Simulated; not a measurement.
## h-BN/fluorographene heterobilayer (74 atoms): taking the cell apart

Aim: the interaction energy between the two parts of h-BN/fluorographene heterobilayer (74 atoms) and its distance dependence.

Method: Kohn-Sham DFT, PBE+D4, PAW (set soft_2), plane waves.

**1. The structure**

The cell holds 74 atoms: 13 B, 13 N, 24 C and 24 F. Cell: a = 9.018 Å, b = 9.017 Å, c = 22.340 Å, α = 90.0°, β = 90.0°, γ = 120.0°. It derives from BN and CF. 13 cells of h-BN (a = 2.504 Å, strained -0.12 %) and 12 cells of fluorographene (a = 2.6 Å, +0.12 %) on one hexagonal cell, twist 16.10 deg; facing planes 3.1 Å apart; 16 Å of vacuum; displaced by a Gaussian of 0.01 Å. Regions: layer 1, 26 atoms (13 B and 13 N); layer 2, 48 atoms (24 C and 24 F). Vacuum lies along c.

Coordinates:

```xyz
74
Lattice="9.0175 0.0000 0.0000 -4.5088 7.8094 0.0000 0.0000 0.0000 22.3400" Properties=species:S:1:pos:R:3
B    -1.7205    7.0084    7.9897
N    -1.3852    5.6219    8.0075
B    -0.0001    5.2044    7.9950
N     0.3507    3.8013    8.0024
B     0.7037    7.5992    8.0145
N     1.0468    6.1841    7.9966
B     1.0376    1.0073    8.0044
N    -3.1238    7.4100    7.9850
B     1.7310    3.4104    8.0029
N     2.0741    1.9940    7.9988
B     2.4449    5.7988    8.0002
N     2.7746    4.4121    7.9814
B     7.6267    0.4141    7.9787
N     3.4687    6.8038    7.9995
B     3.4724    1.6069    7.9968
N     3.8133    0.1997    7.9946
B     4.1719    4.0072    8.0096
N     4.5156    2.6051    8.0044
B     4.8512    6.4002    7.9979
N     5.2079    5.0043    7.9801
B     5.9002    2.2143    7.9924
N     6.2227    0.8130    7.9841
B    -2.4393    4.6084    8.0102
N     6.9454    3.2082    7.9966
B    -0.7070    2.7946    8.0031
N    -0.3340    1.3866    7.9888
C     3.7407    5.6459   12.9724
C     4.4801    4.3381   12.4751
F     3.7410    5.6252   14.3521
F     4.4948    4.3288   11.0923
C     8.2461    0.4020   12.9626
C     4.4862    6.9349   12.4666
F     8.2512    0.4208   14.3494
F     4.4801    6.9445   11.0963
C     5.9915    1.7263   12.9782
C     6.7485    0.4379   12.4588
F     6.0014    1.7311   14.3349
F     6.7323    0.4231   11.0981
C     6.0057    4.3155   12.9746
C     6.7488    3.0289   12.4780
F     5.9826    4.3240   14.3425
F     6.7260    3.0275   11.1037
C    -3.0412    6.9408   12.9742
C    -2.2718    5.6213   12.4688
F    -3.0359    6.9354   14.3626
F    -2.2766    5.6252   11.0887
C    -0.7698    3.0375   12.9619
C    -0.0179    1.7288   12.4718
F    -0.7668    3.0420   14.3510
F    -0.0096    1.7338   11.0932
C    -0.7655    5.6432   12.9690
C    -0.0275    4.3198   12.4733
F    -0.7734    5.6264   14.3090
F    -0.0281    4.3369   11.0949
C     3.7294    0.4085   12.9655
C    -0.0252    6.9218   12.4941
F     3.7392    0.4362   14.3367
F    -0.0220    6.9226   11.1005
C     1.4757    1.7235   12.9574
C     2.2263    0.4000   12.4516
F     1.4767    1.7320   14.3338
F     2.2320    0.4074   11.0916
C     1.4711    4.3306   12.9637
C     2.2406    3.0257   12.4867
F     1.4897    4.3162   14.3561
F     2.2238    3.0267   11.1188
C     1.4792    6.9411   12.9608
C     2.2444    5.6293   12.4780
F     1.4710    6.9253   14.3374
F     2.2318    5.6363   11.0987
C     3.7316    3.0043   12.9766
C     4.5017    1.7160   12.4626
F     3.7253    3.0329   14.3445
F     4.4907    1.7228   11.1030
```

**2. Single point at the start**

A single point comes first, to see the forces before anything moves.

Contents of input.yaml:

```yaml
crystal:
  lattice:
    - [9.0175, 0.0, 0.0]
    - [-4.50875, 7.80938, 0.0]
    - [0.0, 0.0, 22.34]
  atoms:
    - { symbol: B, position: [0.25792, 0.89743, 0.35764] }
    - { symbol: "N", position: [0.20633, 0.71989, 0.35844] }
    - { symbol: B, position: [0.3332, 0.66643, 0.35788] }
    - { symbol: "N", position: [0.28227, 0.48676, 0.35821] }
    - { symbol: B, position: [0.56458, 0.97309, 0.35875] }
    - { symbol: "N", position: [0.51202, 0.79188, 0.35795] }
    - { symbol: B, position: [0.17956, 0.12898, 0.3583] }
    - { symbol: "N", position: [0.12801, 0.94886, 0.35743] }
    - { symbol: B, position: [0.41032, 0.43671, 0.35823] }
    - { symbol: "N", position: [0.35767, 0.25533, 0.35805] }
    - { symbol: B, position: [0.6424, 0.74254, 0.35811] }
    - { symbol: "N", position: [0.59018, 0.56497, 0.35727] }
    - { symbol: B, position: [0.87228, 0.05303, 0.35715] }
    - { symbol: "N", position: [0.82028, 0.87124, 0.35808] }
    - { symbol: B, position: [0.48796, 0.20577, 0.35796] }
    - { symbol: "N", position: [0.43566, 0.02557, 0.35786] }
    - { symbol: B, position: [0.71921, 0.51313, 0.35853] }
    - { symbol: "N", position: [0.66755, 0.33359, 0.3583] }
    - { symbol: B, position: [0.94775, 0.81955, 0.35801] }
    - { symbol: "N", position: [0.89793, 0.6408, 0.35721] }
    - { symbol: B, position: [0.79608, 0.28355, 0.35776] }
    - { symbol: "N", position: [0.74212, 0.10411, 0.35739] }
    - { symbol: B, position: [0.02455, 0.59011, 0.35856] }
    - { symbol: "N", position: [0.97562, 0.41082, 0.35795] }
    - { symbol: B, position: [0.10052, 0.35785, 0.35824] }
    - { symbol: "N", position: [0.05174, 0.17756, 0.3576] }
    - { symbol: C, position: [0.77631, 0.72297, 0.58068] }
    - { symbol: C, position: [0.77457, 0.5555, 0.55842] }
    - { symbol: F, position: [0.77502, 0.72031, 0.64244] }
    - { symbol: F, position: [0.77561, 0.55431, 0.49652] }
    - { symbol: C, position: [0.94019, 0.05148, 0.58024] }
    - { symbol: C, position: [0.94151, 0.88802, 0.55804] }
    - { symbol: F, position: [0.94197, 0.05389, 0.64232] }
    - { symbol: F, position: [0.94145, 0.88925, 0.4967] }
    - { symbol: C, position: [0.77495, 0.22105, 0.58094] }
    - { symbol: C, position: [0.77641, 0.05607, 0.55769] }
    - { symbol: F, position: [0.77636, 0.22167, 0.64167] }
    - { symbol: F, position: [0.77367, 0.05418, 0.49678] }
    - { symbol: C, position: [0.94231, 0.55261, 0.58078] }
    - { symbol: C, position: [0.94234, 0.38785, 0.55855] }
    - { symbol: F, position: [0.94029, 0.55369, 0.64201] }
    - { symbol: F, position: [0.93972, 0.38767, 0.49703] }
    - { symbol: C, position: [0.10713, 0.88878, 0.58076] }
    - { symbol: C, position: [0.10797, 0.71981, 0.55814] }
    - { symbol: F, position: [0.10737, 0.88808, 0.64291] }
    - { symbol: F, position: [0.10769, 0.72031, 0.49636] }
    - { symbol: C, position: [0.10911, 0.38896, 0.58021] }
    - { symbol: C, position: [0.1087, 0.22137, 0.55827] }
    - { symbol: F, position: [0.10973, 0.38953, 0.64239] }
    - { symbol: F, position: [0.10994, 0.22201, 0.49656] }
    - { symbol: C, position: [0.27642, 0.72262, 0.58053] }
    - { symbol: C, position: [0.27353, 0.55316, 0.55834] }
    - { symbol: F, position: [0.27447, 0.72047, 0.64051] }
    - { symbol: F, position: [0.27456, 0.55535, 0.49664] }
    - { symbol: C, position: [0.43973, 0.05231, 0.58037] }
    - { symbol: C, position: [0.44038, 0.88634, 0.55927] }
    - { symbol: F, position: [0.44259, 0.05585, 0.64175] }
    - { symbol: F, position: [0.44079, 0.88645, 0.49689] }
    - { symbol: C, position: [0.274, 0.2207, 0.58001] }
    - { symbol: C, position: [0.2725, 0.05122, 0.55737] }
    - { symbol: F, position: [0.27465, 0.22179, 0.64162] }
    - { symbol: F, position: [0.2736, 0.05217, 0.49649] }
    - { symbol: C, position: [0.44041, 0.55454, 0.58029] }
    - { symbol: C, position: [0.44219, 0.38744, 0.55894] }
    - { symbol: F, position: [0.44155, 0.55269, 0.64262] }
    - { symbol: F, position: [0.44039, 0.38757, 0.49771] }
    - { symbol: C, position: [0.60844, 0.88881, 0.58016] }
    - { symbol: C, position: [0.60931, 0.72084, 0.55855] }
    - { symbol: F, position: [0.60652, 0.88679, 0.64178] }
    - { symbol: F, position: [0.60836, 0.72173, 0.49681] }
    - { symbol: C, position: [0.60617, 0.38471, 0.58087] }
    - { symbol: C, position: [0.60909, 0.21974, 0.55786] }
    - { symbol: F, position: [0.6073, 0.38836, 0.6421] }
    - { symbol: F, position: [0.6083, 0.22061, 0.497] }
kpoints:
  mp_grid: { grid: [3, 3, 1] }
hamiltonian:
  xc: pbe
  dispersion: d4
scf:
  occupations: { method: fermi_dirac, width: 0.025 }
output:
  forces: true
```

Command:

```console
dft run input.yaml --threads 8 --pin off --max-ram 15872MiB --backend cpu --events-out ev --progress --plain --runs-dir out
```

Numbers of over 12 decimals in the logs are rounded to 6 here.

The log of the run:

```text
[...]
Pseudopotentials: kind: paw
Pseudopotential: B, paw, valence charge 3, recommended cutoff 420 eV (normal), B.paw
Pseudopotential: N, paw, valence charge 5, recommended cutoff 420 eV (normal), N.paw
Pseudopotential: C, paw, valence charge 4, recommended cutoff 420 eV (normal), C.paw
Pseudopotential: F, paw, valence charge 7, recommended cutoff 420 eV (normal), F.paw
[... 5 lines on functional and potentials left out ...]
Crystal: 74 atoms, lattice volume = 1573.207 Å³
Basis set: ecut = 420 eV, 30675 PW (Γ), exchange–correlation on 128×128×300 points (8 copies of the dense FFT grid, shifted against one another)
Bands: 258, of which v1, the nominal top of the filled ones, is band 184 counted from 1 (183 counted from 0)
Symmetry: 1 space group operations
Space group: P1 (ITA 1), of the structure as read, at distance tolerance 1.2e-4 Å
k-points: 5 of 9 (time reversal used)
[... 9 lines on functional and potentials left out ...]
Initial density: superposition of atomic densities (neutral atoms: chi_scale 0, normalization atom), corrected by the library's trained network
Initial wavefunctions: pseudopotential atomic-orbital guess
[...]
SCF iter   1: F=—  HF=-32454.583113 eV  |F-HF|=—  |Δ(HF+E_count)|=         —  Δρ=4.94e-3  dr2=4.61e-1  ethr=1.77e-3  ⟨swp⟩=8.6  Hψ=5940  notcnv=0  defer=279
preconditioner: auto → Resta (q_TF=auto, 2.142 Å⁻¹)  ε∞=2.1  [insulator: Δε(μ)=2.167 eV  Ē_g=17.080 eV  σ=0.025 eV  W_gap=1.00  n_scr=248 (ndim 8)  ℏωp=18.0 eV  f_vac=0.584  D(μ)=0.00/eV (n_scr^D=0)  ε∞_Penn≈2.1  vacuum switching on, ρ_ref=2.1e-2 e/Å³]
SCF iter   2: F=—  HF=-32454.474344 eV  |F-HF|=—  |Δ(HF+E_count)|=   1.09e-1  Δρ=2.55e-3  dr2=1.12e-1  ethr=1.25e-4  ⟨swp⟩=3.2  Hψ=2039  notcnv=0  defer=348
SCF iter   3: F=—  HF=-32454.442486 eV  |F-HF|=—  |Δ(HF+E_count)|=   3.19e-2  Δρ=1.28e-3  dr2=3.34e-2  ethr=3.04e-5  ⟨swp⟩=3.0  Hψ=1615  notcnv=0  defer=123
automatic band count: iteration 3 solves 213 bands in place of 258: the levels show a gap, and the empty bands left out lie too high to hold charge; the band table lists the bands solved (type scf.n_extra_bands for more)
SCF iter   4: F=—  HF=-32454.433048 eV  |F-HF|=—  |Δ(HF+E_count)|=   9.44e-3  Δρ=3.47e-4  dr2=1.64e-3  ethr=9.08e-6  ⟨swp⟩=2.0  Hψ=1887  notcnv=0  defer=123
SCF iter   5: F=—  HF=-32454.432945 eV  |F-HF|=—  |Δ(HF+E_count)|=   1.03e-4  Δρ=1.45e-4  dr2=2.21e-4  ethr=4.46e-7  ⟨swp⟩=2.0  Hψ=1830  notcnv=0  defer=123
SCF iter   6: F=—  HF=-32454.433032 eV  |F-HF|=—  |Δ(HF+E_count)|=   8.75e-5  Δρ=4.94e-5  dr2=2.31e-5  ethr=5.99e-8  ⟨swp⟩=2.0  Hψ=1857  notcnv=0  defer=123
SCF iter   7: F=—  HF=-32454.432671 eV  |F-HF|=—  |Δ(HF+E_count)|=   3.61e-4  Δρ=1.37e-5  dr2=1.62e-6  ethr=6.27e-9  ⟨swp⟩=2.8  Hψ=1890  notcnv=0  defer=123
SCF iter   8: F=—  HF=-32454.432674 eV  |F-HF|=—  |Δ(HF+E_count)|=   2.59e-6  Δρ=5.74e-6  dr2=2.37e-7  ethr=4.41e-10  ⟨swp⟩=2.2  Hψ=1864  notcnv=0  defer=123
SCF iter   9: F=-32454.432674 eV  HF=-32454.432674 eV  |F-HF|=2.89e-8  |Δ(HF+E_count)|=   4.81e-7  Δρ=1.63e-6  dr2=2.51e-8  ethr=2.72e-11  ⟨swp⟩=4.6  Hψ=3747  notcnv=0
SCF 1 converged in 9 iterations: F = -32454.432674 eV  dr2 = 2.51e-8
[...]
SCF converged after 9 iterations
Free energy (F): -32454.432674 eV
Harris-Foulkes:  -32454.432674 eV  (|F-HF|=2.89e-8)
Internal energy: -32454.432674 eV  (E = F + TS)
E sigma→0 (E₀):  -32454.432674 eV
Fermi energy:    -0.328345 eV
--- Per-component energies (eV) ---
[...]
Σ components = -32454.432674   (vs F -32454.432674, Δ=0.00e0)
--- Forces (eV/Å), atoms counted from 1 ---
  atom   1  B     -0.84706795     0.39063346     0.06685969
  atom   2  N     -0.12918739    -0.98184025    -0.03457002
  atom   3  B     -0.07738191    -0.18290363     0.10629169
  atom   4  N     -0.62358839    -0.14880397     0.01918153
[...]
atom  74  F      0.05617382     0.03892421    -0.20601260
  max |Σ_I F_I| component: 1.53e-4 eV/Å
```

Wall time 33 s (8 threads of Arm Neoverse V1, shared host); peak memory 7.8 GiB.

Reading the cycles: dr2 is the Hartree energy of the density residual (eV), the measure of convergence; HF is the Harris–Foulkes estimate of the energy, which meets the free energy F at convergence.

The r.m.s. force at the start is 0.39 eV/Å.

**3. Relaxation**

The atoms are relaxed in the fixed cell, aiming at the force tolerance of the input.

Contents of input.yaml:

```yaml
crystal:
  lattice:
    - [9.0175, 0.0, 0.0]
    - [-4.50875, 7.80938, 0.0]
    - [0.0, 0.0, 22.34]
  atoms:
    [... the 74 atom lines of step 2 ...]
kpoints:
  mp_grid: { grid: [3, 3, 1] }
hamiltonian:
  xc: pbe
  dispersion: d4
scf:
  occupations: { method: fermi_dirac, width: 0.025 }
output:
  forces: true
relax:
  f_tol: 0.05
  max_steps: 120
```

The log of the run:

```text
[...]
Crystal: 74 atoms, lattice volume = 1573.207 Å³
Basis set: ecut = 420 eV, 30675 PW (Γ), exchange–correlation on 128×128×300 points (8 copies of the dense FFT grid, shifted against one another)
Bands: 258, of which v1, the nominal top of the filled ones, is band 184 counted from 1 (183 counted from 0)
Symmetry: 1 space group operations
[...]
k-points: 5 of 9 (time reversal used)
[...]
SCF iter   1: F=—  HF=-32454.583110 eV  |F-HF|=—  |Δ(HF+E_count)|=         —  Δρ=4.94e-3  dr2=4.61e-1  ethr=1.77e-3  ⟨swp⟩=8.6  Hψ=5940  notcnv=0  defer=279
[...]
SCF iter   6: F=-32454.432664 eV  HF=-32454.432642 eV  |F-HF|=2.25e-5  |Δ(HF+E_count)|=   8.48e-5  Δρ=4.89e-5  dr2=2.28e-5  ethr=1.70e-8  ⟨swp⟩=3.0  Hψ=4656  notcnv=0
SCF 1 converged in 6 iterations: F = -32454.432664 eV  dr2 = 2.28e-5
[...]
relax step   1: F+E_penalty+E_count = -32454.43266433 eV  Δ(F+E_penalty+E_count) = +0.000e0 eV  max|allowed force component| = 1.198e0 eV/Å  Δτ_max = 0.0000 Å  (6 SCF iters, dr2 threshold 6.25e-5 eV, accepted)
[...]
relax step   2: F+E_penalty+E_count = -32454.68518100 eV  Δ(F+E_penalty+E_count) = -2.525e-1 eV  max|allowed force component| = 5.759e-1 eV/Å  Δτ_max = 0.0638 Å  (6 SCF iters, dr2 threshold 8.97e-5 eV, accepted)
[...]
relax step   3: F+E_penalty+E_count = -32454.75447216 eV  Δ(F+E_penalty+E_count) = -6.929e-2 eV  max|allowed force component| = 1.248e-2 eV/Å  Δτ_max = 0.0284 Å  (5 SCF iters, dr2 threshold 2.07e-5 eV, accepted)
[...]
relax step   4: F+E_penalty+E_count = -32454.75447932 eV  Δ(F+E_penalty+E_count) = -7.158e-6 eV  max|allowed force component| = 1.265e-2 eV/Å  Δτ_max = 0.0000 Å  (4 SCF iters, accepted)
SCF converged after 4 iterations
Free energy (F): -32454.754479 eV
[...]
Internal energy: -32454.754479 eV  (E = F + TS)
E sigma→0 (E₀):  -32454.754479 eV
Fermi energy:    -0.311307 eV
[...]
--- Forces (eV/Å), atoms counted from 1 ---
  atom   1  B      0.00000464    -0.00380824    -0.00297677
  atom   2  N     -0.00286532    -0.00015188    -0.00259542
  atom   3  B      0.00010551    -0.00141210     0.00068826
  atom   4  N      0.00200514     0.00081373    -0.00267295
  atom   5  B      0.00238042     0.00019419     0.00308999
  atom   6  N      0.00083884    -0.00011884    -0.00318547
  atom   7  B     -0.00275210    -0.00168511     0.00059332
  atom   8  N     -0.00469908     0.00081021    -0.00038111
  atom   9  B     -0.00069898     0.00143571     0.00256955
  atom  10  N      0.00247989    -0.00115148    -0.00093941
  atom  11  B      0.00221965     0.00005570     0.00268586
  atom  12  N     -0.00240617     0.00110051     0.00039270
  atom  13  B     -0.00118052     0.00284833     0.00170588
  atom  14  N      0.00009539     0.00494990    -0.00161628
[...]
atom  73  F      0.00208520    -0.00114826     0.00715892
  atom  74  F      0.00283713     0.00197162    -0.01105668
  max |Σ_I F_I| component: 2.72e-4 eV/Å
--- Relaxed structure (4 steps of the walk, 4 accepted, 0 SCFs on fresh bases) ---
  F+E_penalty+E_count = -32454.75447932 eV   max|allowed force component| = 1.265e-2 eV/Å
  atoms:
    - { symbol: B, position: [0.256526, 0.897423, 0.357274] }
    - { symbol: N, position: [0.205250, 0.717934, 0.357176] }
    - { symbol: B, position: [0.333449, 0.666661, 0.357064] }
    - { symbol: N, position: [0.282152, 0.487156, 0.356947] }
[...]
- { symbol: F, position: [0.608072, 0.220873, 0.497492] }
```

Elapsed: 1.7 min, on 8 threads; peak memory 7.8 GiB.

The relaxation converged after 4 steps, 0.322 eV below its start, with a largest force component of 0.013 eV/Å.

(Part 1 of 3 ends here.)

[Logs are printed without paths, hosts, clocks, repeated set-up lines and the standing remarks that a program may print on its own settings, such as how far it seeks lower states.]

[Hosts, paths, dates, database ids (printed as entryN), source tags and the programs' standing remarks are cut or masked in the printed files.]
